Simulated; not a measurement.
## 1T-CdBr2 monolayer in a perpendicular field

What dipole does a perpendicular field induce in the 1T-CdBr2 monolayer, and does the gap follow? A positive field points along +c.

Calculated with an electronic-structure code; plane-wave DFT, PBE-D3(BJ), built-in PAW (set soft_1); PAW set soft_1.

Report form: the programs' logs are mostly left out.

## 1. Set-up

The cell holds 3 atoms: 2 Br and 1 Cd. Cell: a = 4.070 Å, b = 4.070 Å, c = 35.369 Å, α = 90.0°, β = 90.0°, γ = 120.0°. Vacuum lies along c.

## 2. Relaxing the slab

The starting cell is a guess, so the in-plane lattice and the atoms are relaxed first, with the slab cut off from its images along the normal.

The input, input.yaml:

```yaml
crystal:
  lattice:
    - [4.07, 0.0, 0.0]
    - [-2.035, 3.5247233934, 0.0]
    - [0.0, 0.0, 35.3689727222]
  atoms:
    - { symbol: Br, position: [0.6666666667, 0.3333333333, 0.4693379175] }
    - { symbol: Cd, position: [0.0, 0.0, 0.5] }
    - { symbol: Br, position: [0.3333333333, 0.6666666667, 0.5306620825] }
  periodic: [true, true, false]
kpoints:
  mp_grid: { grid: [12, 12, 1] }
hamiltonian:
  xc: pbe
  dispersion: d3bj
  pseudopotentials: { kind: paw, paw: { folder: soft_1 } }
scf:
  occupations: { method: fermi_dirac, width: 0.05 }
  convergence: { dr2_threshold: 1.0e-09 }
relax:
  f_tol: 0.004
  max_steps: 90
  cell: {}
output:
  write_potential: true
  write_density: true
  volumetric_format: npy
```

Started as:

```console
$ dft run input.yaml --threads 2 --pin off --max-ram 3072MiB --backend cpu --events-out ev --progress --plain --runs-dir out
```

Run time: 42 s. Hardware: 2 threads of Arm Neoverse V1, shared host; peak memory 0.71 GiB; 84 s of CPU time.

The steps of the relaxation:

```
step  energy less that of the first step (eV)  largest force component (eV/Å)  volume (Å³)
   1                                   0.0000                          3.2411       507.39
   2                                  -0.9966                          1.5559       514.32
   3                                  -1.3555                          0.4024       507.51
   4                                  -1.3937                          0.0190       497.40
   5                                  -1.3956                          0.0225       493.03
   6                                  -1.3964                          0.0121       489.55
   7                                  -1.3964                          0.0001       488.89
  8*                                  -1.3960                          0.0002       488.89
```

Relaxation steps marked * repeat the geometry before them on a plane-wave basis chosen anew for their cell, so energy and pressure can jump there.

The run keeps the 12 symmetry operations that it works with, so distortions that break them were not tested.

| cell as run | before | after | change |
| --- | --- | --- | --- |
| a (Å) | 4.070 | 3.995 | -1.8 % |
| b (Å) | 4.070 | 3.995 | -1.8 % |

The atoms that moved most (Å, along periodic axes as changes of fractional coordinates times the final cell, across vacuum about the mean position):

```csv
atom,dx,dy,dz,length
Br1,0.000,0.000,-0.502,0.502
Br3,0.000,0.000,0.502,0.502
```

Final coordinates:

```xyz
3
Lattice="3.9951 0.0000 0.0000 -1.9976 3.4599 0.0000 0.0000 0.0000 35.3690" Properties=species:S:1:pos:R:3
Br    1.9976    1.1533   16.0980
Cd    0.0000    0.0000   17.6845
Br    0.0000    2.3066   19.2710
```

Numbers from this step:

- gap on the k-mesh: 3.294 eV

The lattice constant a goes from 4.070 to 3.995 Å.

## 3. Atoms held, field 0

A sawtooth potential applies the field, turning back in the middle of the vacuum. With the dipole correction the typed value is the field outside the slab. The induced dipole is small, so the SCF threshold is tight.

The cell differs from the one that the last finished run ended in (c 35.369 → 21.173 Å).

The input, input.yaml:

```yaml
crystal:
  lattice:
    - [3.9951163595, 0.0, 0.0]
    - [-1.9975581798, 3.4598722584, 0.0]
    - [0.0, 0.0, 21.1729295668]
  atoms:
    - { symbol: Br, position: [0.6666666667, 0.3333333333, 0.4250710782] }
    - { symbol: Cd, position: [0.0, 0.0, 0.5] }
    - { symbol: Br, position: [0.3333333333, 0.6666666667, 0.5749289218] }
kpoints:
  mp_grid: { grid: [12, 12, 1] }
  band_path:
    path: [[0, 0, 0], [0.5, 0, 0], [0.33333333, 0.33333333, 0], [0, 0, 0]]
    npoints: 16
hamiltonian:
  xc: pbe
  dispersion: d3bj
  pseudopotentials: { kind: paw, paw: { folder: soft_1 } }
scf:
  occupations: { method: fermi_dirac, width: 0.02585 }
  convergence: { dr2_threshold: 1.0e-10 }
efield:
  axis: 3
  dipole_correction: true
  ramp_position: 0.97
  ramp_width: 0.06
  amplitude: 0
output:
  dos: { projected: true, e_range: [-6, 5] }
  write_potential: true
  write_density: true
  volumetric_format: npy
  elf: true
```

It took 12 s on 2 threads; peak memory 0.5 GiB.

Numbers from this step:

```
dipole along the normal            : -1.31e-6 e·Å
gap along the path                 : 3.294 eV
smallest direct gap along the path : 3.294 eV
ionisation energy, upper face      : 7.206 eV
electron affinity, upper face      : 3.912 eV
gap, the smaller of path and mesh  : 3.294 eV
```

Running mean over a fixed 2.8 Å (it still follows the layers) of the planar mean; the ramp of the sawtooth is left out. Electron's electrostatic potential energy less the Fermi level against z:

| z (Å) | electron's electrostatic potential energy less the Fermi level (eV) |
| --- | --- |
| 3.0 | 5.53 |
| 3.5 | 5.53 |
| 4.0 | 5.53 |
| 4.5 | 5.53 |
| 5.0 | 5.53 |
| 5.5 | 5.52 |
| 6.0 | 5.50 |
| 6.5 | 5.39 |
| 7.0 | 4.83 |
| 7.5 | 3.18 |
| 8.0 | 1.09 |
| 8.5 | -0.499 |
| 9.0 | -2.10 |
| 9.5 | -3.72 |
| 10.0 | -4.32 |
| 10.5 | -4.04 |
| 11.0 | -4.22 |
| 11.5 | -4.10 |
| 12.0 | -2.70 |
| 12.5 | -1.02 |
| 13.0 | 0.485 |
| 13.5 | 2.44 |
| 14.0 | 4.39 |
| 14.5 | 5.28 |
| 15.0 | 5.48 |
| 15.5 | 5.52 |
| 16.0 | 5.53 |
| 16.5 | 5.53 |
| 17.0 | 5.53 |
| 17.5 | 5.53 |
| 18.0 | 5.53 |

The density of states has structure finer than the step of the table below, so its rows give means over 0.2 eV, whole bins alone (the curve runs from -6 to 3.59 eV). Peaks (eV: height): -4.98: 16.9, -4.70: 7.64, -3.05: 8.70, -2.11: 20.4, -2.00: 12.4, -1.92: 8.30, 2.63: 8.16.

Density of states against energy, zero at the Fermi level of the run, which the smearing sets inside the gap; means over each step:

energy (eV), density of states (states/eV a cell) and a bar:
```
     -5.2        0.0 
     -5.0        6.5 ########################
     -4.8        3.8 ##############
     -4.6        0.4 #
     -4.4        0.2 #
     -4.2        1.8 #######
     -4.0        2.6 ##########
     -3.8        1.7 ######
     -3.6        1.9 #######
     -3.4        2.4 #########
     -3.2        3.6 #############
     -3.0        6.0 ######################
     -2.8        3.2 ############
     -2.6        2.5 #########
     -2.4        3.0 ###########
     -2.2        7.3 ###########################
     -2.0        8.1 ##############################
     -1.8        5.5 #####################
     -1.6        0.2 #
     -1.4        0.0 
     -1.2        0.0 
     -1.0        0.0 
     -0.8        0.0 
     -0.6        0.0 
     -0.4        0.0 
     -0.2        0.0 
      0.0        0.0 
      0.2        0.0 
      0.4        0.0 
      0.6        0.0 
      0.8        0.0 
      1.0        0.0 
      1.2        0.0 
      1.4        0.0 
      1.6        0.0 
      1.8        0.3 #
      2.0        0.3 #
      2.2        1.8 #######
      2.4        3.1 ###########
      2.6        4.3 ################
      2.8        0.0 
      3.0        0.0
```

Projected DOS per atom over height of the atomic layer and energy from the Fermi level. Layers: Br Cd Br from below.

Values in states/eV, 22 rows by 3 columns, each cell a mean:
```
0.00 0.00 0.00
0.00 0.00 0.00
0.62 1.97 0.62
0.19 0.61 0.19
0.02 0.07 0.02
0.00 0.00 0.00
0.00 0.00 0.00
0.00 0.00 0.00
0.00 0.00 0.00
0.00 0.00 0.00
0.00 0.00 0.00
0.02 0.00 0.02
2.85 0.23 2.85
2.38 0.13 2.38
1.45 0.04 1.45
2.15 0.05 2.15
0.90 0.04 0.90
1.06 0.03 1.06
0.23 0.07 0.23
1.45 1.38 1.45
0.00 0.00 0.00
0.00 0.00 0.00
```
Columns: height of the atomic layer (Å) from 9 to 12.2; rows upwards: energy from the Fermi level (eV) from -5.96 to 3.58.

The electronic bands at the labelled points (eV, zero at the Fermi level of the run, which the smearing sets inside the gap):

```
  point  band 14  band 15  band 16  band 17  band 18  band 19  band 20  band 21
      Γ    -2.07    -2.07    -1.68    -1.68     1.62     3.71     5.23     5.25
halfway    -2.72    -2.54    -2.18    -1.74     2.51     4.52     5.73     5.85
      M    -3.05    -2.96    -1.99    -1.81     2.09     4.44     6.40     6.42
halfway    -3.38    -3.12    -2.11    -1.99     2.45     5.10     6.19     6.75
      K    -3.79    -3.49    -2.12    -2.12     2.69     5.75     5.75     7.44
halfway    -3.19    -2.49    -2.11    -1.97     2.66     5.14     5.39     6.13
      Γ    -2.07    -2.07    -1.68    -1.68     1.62     3.71     5.23     5.25
```

Electrostatic potential energy in the ca plane at fractional y = 0.000, with atoms of Cd within 0.2 Å of it. With pseudopotentials it is smooth inside the atoms' cores, unlike the true potential.

Ten even steps from '0' (-24 eV) to '9' (3 eV), each cell a mean:
```
99999999999999999999861000048999999999999999
99999999999999999999874100268999999999999999
99999999999999999999887655788999999999999999
99999999999999999998888888888889999999999999
99999999999999999988788999887789999999999999
99999999999999999998788888888889999999999999
99999999999999999998888777888899999999999999
99999999999999999999986312578999999999999999
99999999999999999999872000158999999999999999
99999999999999999999861000048999999999999999
```
Columns run along c (16.0 Å, from fractional 0.08 to 0.84 of the cell; values clipped at the 3rd and 97th percentile), rows up along a (4.0 Å). Atoms in or near the plane, at fractional coordinates: Cd at (0.50, 0.00).

Valence density in the ca plane at fractional y = 0.000, with atoms of Cd within 0.2 Å of it. It is the smooth field of the valence electrons, not physical close to the nuclei.

Ten steps, logarithmic in the rise over the least value, from '0' (0 e/Å³) to '9' (23 e/Å³), each cell a mean:
```
00000000000000000000014798520000000000000000
00000000000000000000012465310000000000000000
00000000000000000000111121111000000000000000
00000000000000000001111000111110000000000000
00000000000000000011111000111110000000000000
00000000000000000011111000111110000000000000
00000000000000000001111111111100000000000000
00000000000000000000011233210000000000000000
00000000000000000000013687410000000000000000
00000000000000000000015899620000000000000000
```
Columns run along c (16.0 Å, from fractional 0.08 to 0.84 of the cell), rows up along a (4.0 Å). Atoms in or near the plane, at fractional coordinates: Cd at (0.50, 0.00).

ELF in the ca plane at fractional y = 0.000, with atoms of Cd within 0.2 Å of it. It is the smooth field of the valence electrons, not physical close to the nuclei.

Ten even steps from '0' (0.00) to '9' (0.93), each cell a mean:
```
00000000000000000000013587321000000000000000
00000000000000000011111343211110000000000000
00000000000000001245431111124543100000000000
00000000000000013567764101257776310000000000
00000000000000014678875201478887521000000000
00000000000000013578875201368876421000000000
00000000000000002456652111146664210000000000
00000000000000000123211222112321000000000000
00000000000000000000012455311000000000000000
00000000000000000000013698421000000000000000
```
Columns run along c (16.0 Å, from fractional 0.08 to 0.84 of the cell), rows up along a (4.0 Å). Atoms in or near the plane, at fractional coordinates: Cd at (0.50, 0.00).

The gap is 3.29 eV, with the valence edge 7.21 eV and the conduction edge 3.91 eV under the upper vacuum level.

## 4. Atoms held, field 0.1 V/Å

input.yaml: that of step 3 with these lines changed.

```diff
@@ -24,7 +24,6 @@
   dipole_correction: true
-  ramp_position: 0.97
-  ramp_width: 0.06
-  amplitude: 0
+  ramp_position: 0.948
+  ramp_width: 0.1039
+  amplitude: 0.1
 output:
-  dos: { projected: true, e_range: [-6, 5] }
   write_potential: true
@@ -32,2 +31 @@
   volumetric_format: npy
-  elf: true
```

Wall time 12 s (2 threads); peak memory 0.46 GiB.

The dipole is 0.0355 e·Å, and the gap 3.292 eV.

## 5. Atoms held, field -0.1 V/Å

input.yaml: that of step 4 with these lines changed.

```diff
@@ -26,3 +26,3 @@
   ramp_width: 0.1039
-  amplitude: 0.1
+  amplitude: -0.1
 output:
```

The job ended after 12 s (2 threads; peak memory 0.47 GiB; 23 s of CPU time).

The dipole is -0.0355 e·Å, and the gap 3.292 eV.

## 6. Response, atoms held

This step: plane-wave DFT, PBE-D3(BJ), built-in PAW (set soft_1); response to a field along the normal, atoms held; PAW set soft_1.

The dipoles give the slope, and the difference of two potentials shows where the field is screened.

Numbers from this step:

- equivalent conductor thickness p/(ε₀AE): 4.647 Å
- distance between the outer atoms: 3.173 Å

Table of dipole of the cell by applied field:

| applied field (V/Å) | dipole of the cell (e·Å) |
| --- | --- |
| -0.1000 | -0.0355 |
| 0.0000 | -1.3e-6 |
| 0.1000 | 0.0355 |

Local field over the applied field, running mean. From the potentials at -0.1 and 0.1 V/Å; running mean over 2.5 Å. Table of local field over applied field by z:

| z (Å) | local field over applied field |
| --- | --- |
| 4.12 | 1.000 |
| 4.56 | 0.999 |
| 5.00 | 0.998 |
| 5.44 | 0.994 |
| 5.88 | 0.982 |
| 6.32 | 0.954 |
| 6.76 | 0.893 |
| 7.20 | 0.786 |
| 7.65 | 0.648 |
| 8.09 | 0.499 |
| 8.53 | 0.357 |
| 8.97 | 0.246 |
| 9.41 | 0.186 |
| 9.85 | 0.167 |
| 10.29 | 0.162 |
| 10.88 | 0.162 |
| 11.32 | 0.167 |
| 11.76 | 0.186 |
| 12.20 | 0.246 |
| 12.64 | 0.357 |
| 13.09 | 0.499 |
| 13.53 | 0.648 |
| 13.97 | 0.786 |
| 14.41 | 0.893 |
| 14.85 | 0.954 |
| 15.29 | 0.982 |
| 15.73 | 0.994 |
| 16.17 | 0.998 |
| 16.61 | 0.999 |
| 17.06 | 1.000 |

Electrons, planar mean, per unit field. The induced electron density by z:

```csv
z (Å),induced electron density (e/Å³ per V/Å)
4.5,2.3e-6
5.0,8.2e-6
5.5,3.0e-5
6.0,9.9e-5
6.5,3.1e-4
7.0,8.8e-4
7.5,0.00215
8.0,0.00347
8.5,0.00214
9.0,7.8e-4
9.5,-1.3e-4
10.0,-0.00105
10.5,-2.1e-4
11.0,8.5e-4
11.5,6.7e-4
12.0,-5.7e-4
12.5,-0.00143
13.0,-0.00338
13.5,-0.00272
14.0,-0.00123
14.5,-4.5e-4
15.0,-1.5e-4
15.5,-4.5e-5
16.0,-1.3e-5
16.5,-3.6e-6
17.0,-9.6e-7
```

The smaller of the gaps on the path and on the k-mesh, counted as 0 under 0.03 eV; in a wide-gap layer a fall can come from a state in the tilted vacuum. The gap stays at 3.29 eV for applied field from -0.1 to 0.1 V/Å.

By hand: between -0.1 and 0.1 V/Å the dipole changes by 0.07100 e·Å, a slope of 0.3550 e·Å²/V. A perfect conductor of thickness t has p = ε₀AEt, so t = 180.95 × 0.3550 / 13.823 = 4.65 Å (e/ε₀ = 180.95 V·Å, A in Å²).

The induced dipole is that of a conductor 4.65 Å thick.

## 7. What came out

```json
{"gap without field": "3.29 eV", "ionisation energy, upper face": "7.21 eV", "electron affinity, upper face": "3.91 eV", "equivalent conductor thickness, atoms held": "4.65 Å"}
```

**Reading.** The induced dipole equals that of a perfect conductor 4.65 Å thick, while the outer atoms lie 3.17 Å apart; an out-of-plane ε follows only once a thickness t is chosen, by 1 − 1/ε = 4.65 Å / t. The gap stays within 0.01 eV of 3.29 eV over the fields run, up to 0.1 V/Å in size. Semilocal functionals give gaps that are too small, and excitons are not included. Spin-orbit coupling is left out, which matters for the bands of elements this heavy.

[Logs are printed without paths, hosts, clocks, repeated set-up lines and the standing remarks that a program may print on its own settings, such as how far it seeks lower states.]

[Hosts, paths, dates, database ids (printed as entryN), source tags and the programs' standing remarks are cut or masked in the printed files.]

[Maps of the electrostatic potential energy from the program leave out the sawtooth potential of an applied field or a dipole correction, so their vacuum need not be flat; planar profiles and work functions include it.]

[The density of states shown here was stored with 400 of the rows of the run's finer table, so its peaks can read low, often by over a quarter, or be missed, and its means over a window can be off by a tenth or more.]
